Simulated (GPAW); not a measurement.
Two runs on GeS (honeycomb monolayer).

The cell holds 2 atoms: 1 Ge and 1 S. Its edges and angles: a = 3.375 Å, b = 3.375 Å, c = 11.400 Å, α = 90.0°, β = 90.0°, γ = 120.0°. Vacuum lies along c.

```xyz
2
Lattice="3.3747 0.0000 0.0000 -1.6874 2.9226 0.0000 0.0000 0.0000 11.4000" Properties=species:S:1:pos:R:3
Ge    0.0000    1.9484    5.0173
S     1.6874    0.9742    6.3827
```

The structure was relaxed with LDA. The runs that relaxed it are not among those shown.

The first (GPAW, one-shot HSE06 on LDA, PAW, 12×12×1 mesh, static) moved the gap on the mesh from 2.48 eV to 3.38 eV.

What gap does the second give (GPAW, G0W0 on LDA, extrapolated in the cutoff, PAW, 12×12×1 mesh, screening to 80 eV, full frequency, Hilbert transform)?

4.15 eV, that is +0.77 eV from the first. The hybrid holds a fixed share of exchange, while G0W0 computes the screening of this system.

These stock PAW sets were not made for GW; the filled d or f shell of Ge lies in the frozen core, which bears on start and correction.

The many-body steps are scalar-relativistic: spin-orbit coupling is not in them.

Wall times in the study that this comes from, which may hold more runs than are used here (GPAW, GeS, 2 atoms, k-mesh 12×12×1, cutoff 450 eV), all on 4 MPI ranks of Arm Neoverse V1, shared host:

| run | level | bands | screening cutoff | frequencies | wall time |
| --- | --- | --- | --- | --- | --- |
| SCF | LDA | – | – | – | 5.6 s |
| states at fixed density | LDA | 192 | – | – | 75 s |
| hybrid levels | HSE06 on LDA | – | – | – | 5.2 s |
| G0W0 | LDA | – | 80 eV | full frequency | 10 min |

Each time is that of one step. Some steps read the files of earlier runs, which need not all be listed here.

[Paths, hosts, dates, memory and timing lines, banners, echoed tables and standing remarks are left out of the program output.]

[Logs are printed without paths, hosts, clocks, repeated set-up lines and the standing remarks that a program may print on its own settings, such as how far it seeks lower states.]

[Runs of the session that timed out or met a known fault of the program may be left out.]

[Hosts, paths, dates, database ids (printed as entryN), source tags and the programs' standing remarks are cut or masked in the printed files.]
